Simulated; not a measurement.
## SiPb (model cell, started as zinc blende): vibrational entropy S against temperature, fitted and tested on a withheld row

System: SiPb (model cell, started as zinc blende), 1 Pb and 1 Si in the cell, space group F-43m. Cell as run: a = 4.375, b = 4.375, c = 4.375 Å, angles 60.0, 60.0, 60.0°, 2 atoms. From the study “SiPb (model cell, started as zinc blende): from the cell to its phonons”.

Method: DFT PBEsol, scalar-relativistic, plane waves, PAW. Settings shared by all rows: cutoff 420 eV, 12×12×12 k-mesh, 4×4×4 q-mesh, Methfessel-Paxton occupations, smearing width 0.2 eV. The program's warnings: eigensolver not converged and phonon interpolation lacks quadrupole term. Spin-orbit coupling is left out, which can matter for the heavy elements here. A phonon run warned that its eigensolver left some bands unconverged in a pass. The starting cell was built on a prototype and not taken from a measurement, so the phase need not exist. These are harmonic frequencies at zero temperature: anharmonic shifts, linewidths and thermal expansion are left out.

Harmonic thermodynamic functions per atom, from the density of states. Interpolated from a 4×4×4 q mesh.

Results; the value marked ? is withheld:

```
temperature (K)  vibrational entropy S (J/mol-atom/K)
              0                                  0.00
             50                                  8.26
            100                                 16.70
            200                                 29.35
            300                                 38.32
            400                                     ?
            500                                 50.42
            600                                 54.86
            700                                 58.63
            800                                 61.92
            900                                 64.83
           1000                                 67.43
```

**Question.** What vibrational entropy S should the row at temperature = 400 K hold? Fit a suitable law to the other rows.

**Law.** At high temperature the harmonic entropy is S = 3R [ln(T/θ₀) + 1] + b/T², with kθ₀ the geometric mean of ħω, so S − 3R ln T is a straight line in 1/T² (3R = 24.943 J/(mol K), T in K). Only rows from 300 K up are used. In symbols, S − 3R ln T = c0 + c1 (10⁴/T²), with vibrational entropy S in J/mol-atom/K.

**Fit.** Least squares on 7 rows: the means are 0.0338953 for 10⁴/T² and -104.651 for S − 3R ln T; the sums about the means are Sxx = 0.00758787 and Sxy = 0.0688548. So c1 = Sxy/Sxx = 9.0743 and c0 = -104.651 − c1 × 0.0338953 = -104.959.

```
temperature (K)    10⁴/T²  S − 3R ln T  computed     fit  computed − fit
            300   0.11111    -103.9517     38.32  38.321          -0.001
            500      0.04    -104.5935     50.42  50.417           0.003
            600  0.027778    -104.7012     54.86  54.854           0.006
            700  0.020408    -104.7762     58.63  58.632          -0.002
            800  0.015625    -104.8169     61.92  61.920           0.000
            900  0.012346    -104.8449     64.83  64.828           0.002
           1000      0.01    -104.8729     67.43  67.435          -0.005
```

The intercept is 3R (1 − ln θ₀), so θ₀ = exp(1 − c0/3R) = 183 K, or 127 cm⁻¹.

**Prediction.** At temperature = 400 K, 10⁴/T² = 0.0625, the fit gives S − 3R ln T = -104.3919, so the law predicts 45.056 J/mol-atom/K. The computed value is 45.06 J/mol-atom/K, within one unit of its last digit of the prediction. The row lies between fitted rows, so this is an interpolation.

The run (DFPT phonons, PBEsol, SiPb, 2 atoms, k-mesh 12×12×12, cutoff 420 eV, q-mesh 4×4×4) took 50 s on 8 threads of AMD EPYC 9R45 (Zen 5), shared host.

[Logs are printed without paths, hosts, clocks, repeated set-up lines and the standing remarks that a program may print on its own settings, such as how far it seeks lower states.]

[Hosts, paths, dates, database ids (printed as entryN), source tags and the programs' standing remarks are cut or masked in the printed files.]
